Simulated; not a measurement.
## Antifluorite-type Li2S, displaced supercell: relax, then compare functionals

The script relaxes the structure on one functional and then asks how far other functionals disagree on that geometry.

Calculated with an electronic-structure code; Kohn-Sham DFT, PBE, PAW set soft_1, plane waves; other functionals as single points.

## (1) Set-up

The cell holds 96 atoms: 32 S and 64 Li. Cell: a = 11.420 Å, b = 11.420 Å, c = 11.420 Å, α = 90.0°, β = 90.0°, γ = 90.0°. Antifluorite-type Li2S (a = 5.71 A), 2 x 2 x 2 conventional cells; every coordinate displaced by a Gaussian of 0.09 A.

## (2) Script and output

ASE makes the structure inside the script; the seeds are typed, so the same atoms come back each time. The cell is 11.4 Å or more across in its periodic directions, and the Γ point alone is taken as a first sampling. A smearing of 0.025 eV is typed, for levels that come near the Fermi level; it changes nothing where a wide gap is open. The PAW files are read from a folder beside the script (unnamed code's set soft_1), and the density starts from superposed atoms. These files were made with PBE and serve the other functionals as an approximation. No cutoff is typed, so the potentials' recommended one is used (420 eV, 500 eV under r2SCAN). Relaxations have a force tolerance of 0.05 eV/Å and at most 150 steps, at fixed cell. Other functionals then run as single points, where residual forces and pressure hint at how far their own minimum lies, scaled by the stiffness.

Contents of study.py:

```python
import time
import warnings
import numpy as np
from ase.build import bulk
from ase.neighborlist import neighbor_list
import dft as az

warnings.simplefilter("ignore", az.DeckWarning)
u = bulk('SLi2', 'fluorite', a=5.71, cubic=True)
atoms = u.repeat([2, 2, 2])
atoms.rattle(0.09, seed=70650)
atoms.wrap()
bond_cut = {('Li', 'S'): 3.1}  # longest bond (A)
print(f"{len(atoms)} atoms ({atoms.get_chemical_formula()}), volume {atoms.get_volume():.1f} A^3")

def setup(atoms):
    return (
        az.Crystal.from_ase(atoms)
        .calculation()
        .functional("pbe")
        .pseudopotentials("paw", paw={"folder": "./paw"}, xc_functional="pbe")
        .kpoints(1, 1, 1)
        .occupations("gaussian", width=0.025)
    )

def relaxed(atoms):
    steps = []
    calc = setup(atoms).relax(force_tolerance=0.05, max_steps=150).forces()
    keep = lambda event: steps.append(event["data"]) if event["event"] == "relax_step" and event["data"].get("accepted", True) else None
    try:
        az.Session.from_yaml(calc.to_yaml()).plan(threads=4).execute(on_event=keep)
    except az.NonConvergedError as error:
        print("relaxation stopped at the step limit:", str(error).split(". ")[0])
    final = atoms.copy()
    final.set_cell(steps[-1].get("cell_ang", atoms.cell))
    final.positions = steps[-1]["positions_ang"]
    print(f"{len(steps)} steps, energy change {steps[-1]['lagrangian_ev'] - steps[0]['lagrangian_ev']:+.3f} eV, largest force component {steps[-1]['allowed_force_max_ev_ang']:.3f} eV/A", flush=True)
    return final

def gap_of(report):
    e = np.concatenate(report["eigenvalues_ev"]); f = np.concatenate(report["occupations"])
    f = f / f.max()  # a half-filled level counts on both sides, so the gap is then zero
    return e[f > 0.3].max(), e[f < 0.7].min()

free = atoms.copy()
free.set_constraint()
before = setup(free).forces().band_table().stress().run(threads=4).report
start = time.time()
final = relaxed(atoms)
final.set_constraint()
print(f"relaxation took {time.time() - start:.0f} s; cell now", final.cell.cellpar().round(3))
after = setup(final).forces().band_table().stress().run(threads=4).report
print("              F (eV/atom)  largest force  gap (eV)  P (GPa)")
for name, r in (("as built", before), ("relaxed", after)):
    homo, lumo = gap_of(r)
    print(f"{name:12s} {r['free_energy_ev'] / len(atoms):12.5f} {np.linalg.norm(r['forces_ev_ang'], axis=1).max():14.3f} {max(lumo - homo, 0):9.3f} {np.trace(r['stress_gpa']) / 3:8.2f}")

def bonds(a):
    i, j, d = neighbor_list("ijd", a, bond_cut)
    pair = np.array(["-".join(sorted(p)) for p in zip(np.array(a.symbols)[i], np.array(a.symbols)[j])])
    return {str(p): (int((pair == p).sum() // 2), round(float(d[pair == p].mean()), 3), round(float(d[pair == p].std()), 3)) for p in sorted(set(pair))}

print("bonds as built (count, mean, spread):", bonds(atoms))
print("bonds relaxed:                       ", bonds(final))
print("other functionals on the relaxed geometry")
print("    functional  rms force (eV/A)  gap (eV)  P (GPa)  time (s)")
for xc, vdw in [("r2scan", "d4"), ("rpbe", None), ("pbesol", None), ("hse06", None)]:
    start = time.time()
    try:
        r = setup(final).functional(xc, dispersion=vdw or 'none').forces().band_table().stress().run(threads=4).report
    except az.DftError as error:
        print(xc, 'failed:', str(error)[:110])
        continue
    homo, lumo = gap_of(r)
    print(f"{xc + ('+' + vdw if vdw else ''):>14s} {np.sqrt(np.mean(np.square(r['forces_ev_ang']))):17.3f} {max(lumo - homo, 0):9.3f} {np.trace(r['stress_gpa']) / 3:8.2f} {time.time() - start:9.1f}", flush=True)
```

Command:

```
$ python study.py
```

The program printed:

```text
96 atoms (Li64S32), volume 1489.4 A^3
4 steps, energy change -4.255 eV, largest force component 0.018 eV/A
relaxation took 29 s; cell now [11.42 11.42 11.42 90.   90.   90.  ]
              F (eV/atom)  largest force  gap (eV)  P (GPa)
as built       -438.45530          1.911     3.219     0.95
relaxed        -438.49962          0.025     3.390    -0.02
bonds as built (count, mean, spread): {'Li-S': (256, 2.479, 0.128)}
bonds relaxed:                        {'Li-S': (256, 2.473, 0.003)}
other functionals on the relaxed geometry
    functional  rms force (eV/A)  gap (eV)  P (GPa)  time (s)
     r2scan+d4             0.005     3.874    -0.82      53.0
          rpbe             0.005     3.554     1.64      10.8
        pbesol             0.005     3.218    -1.08       9.8
         hse06             0.005     4.342    -0.75     230.0
```

It took 5.9 min on 4 threads of Arm Neoverse V1, shared host; peak memory 4 GiB.

## (3) What the run shows

The atoms that moved most (Å):

| atom | dx | dy | dz | length |
| --- | --- | --- | --- | --- |
| Li93 | 0.066 | 0.185 | 0.198 | 0.279 |
| Li27 | 0.220 | -0.161 | -0.032 | 0.274 |
| S61 | -0.160 | -0.174 | 0.092 | 0.254 |
| S64 | -0.016 | -0.002 | 0.247 | 0.248 |
| S76 | -0.227 | -0.077 | -0.008 | 0.240 |
| Li54 | 0.219 | -0.088 | -0.010 | 0.236 |
| S79 | -0.101 | 0.200 | 0.026 | 0.226 |
| Li41 | -0.052 | -0.043 | -0.215 | 0.226 |

These labels count atoms from 1, where the script counts from 0.

## (4) Summary of results

```yaml
energy_gained_by_relaxing: 44.3 meV/atom
largest_force: 1.9 → 0.025 eV/Å
gap_on_the_mesh: 3.22 → 3.39 eV
pressure: 0.95 → -0.02 GPa
residual_force_on_the_relaxed_geometry: 0.0051 eV/Å (PBEsol) to 0.0055 eV/Å (r2SCAN+D4)
gap_under_the_other_functionals: 3.22 eV (PBEsol) to 4.34 eV (HSE06)
pressure_under_the_other_functionals: -1.1 GPa (PBEsol) to 1.6 GPa (RPBE), against 0.0 GPa for the relaxing one
```

Relaxing lowers the energy by 44.3 meV/atom over 4 accepted steps, the start counted, which includes undoing the random displacements of the start. Mean bond lengths within the typed cutoffs (spread in brackets): Li-S 2.479 (0.128) → 2.473 (0.003) Å. Relaxing widens the gap by 0.17 eV. The other functionals leave residual forces of 0.0055 eV/Å r.m.s. or less, well under the tolerance of the relaxation, so their own minima lie close in the atomic positions; where symmetry fixes the sites that holds for any functional. The other functionals move the gap by up to 0.95 eV, against 0.17 eV for the relaxation. Part of the relaxation's effect on the gap and on the spread of bonds only undoes the random displacements. Unless the band edges fold onto the sampled k-points, the gap at this level is narrower than the printed one, by up to an eV in wide bands, and a small gap may close. Local and semilocal functionals put gaps too low. The files' partial waves and projectors were made with PBE, which enters the differences between functionals, as does r2SCAN's higher cutoff. The hybrid runs on one k-point, and its convergence with cell size wasn't tested, so its results are rough. The k-sampling is coarse for a crystal this narrow and wasn't tested: pressures can be off by a GPa or more, gaps can be off by tenths of an eV or more and small forces by their own size; differences on the same mesh are the more reliable part, a hybrid's apart. Notices that the program raised in these runs, those on memory apart (the script silences some of them): stress exchange threshold loose and stress SCF threshold loose.

[Logs are printed without paths, hosts, clocks, repeated set-up lines and the standing remarks that a program may print on its own settings, such as how far it seeks lower states.]

[Hosts, paths, dates, database ids (printed as entryN), source tags and the programs' standing remarks are cut or masked in the printed files.]

[Scripts of this kind were picked in part by their result: those with far moves, changed bonds, near-zero gaps or large misses at database cells are mostly left out.]
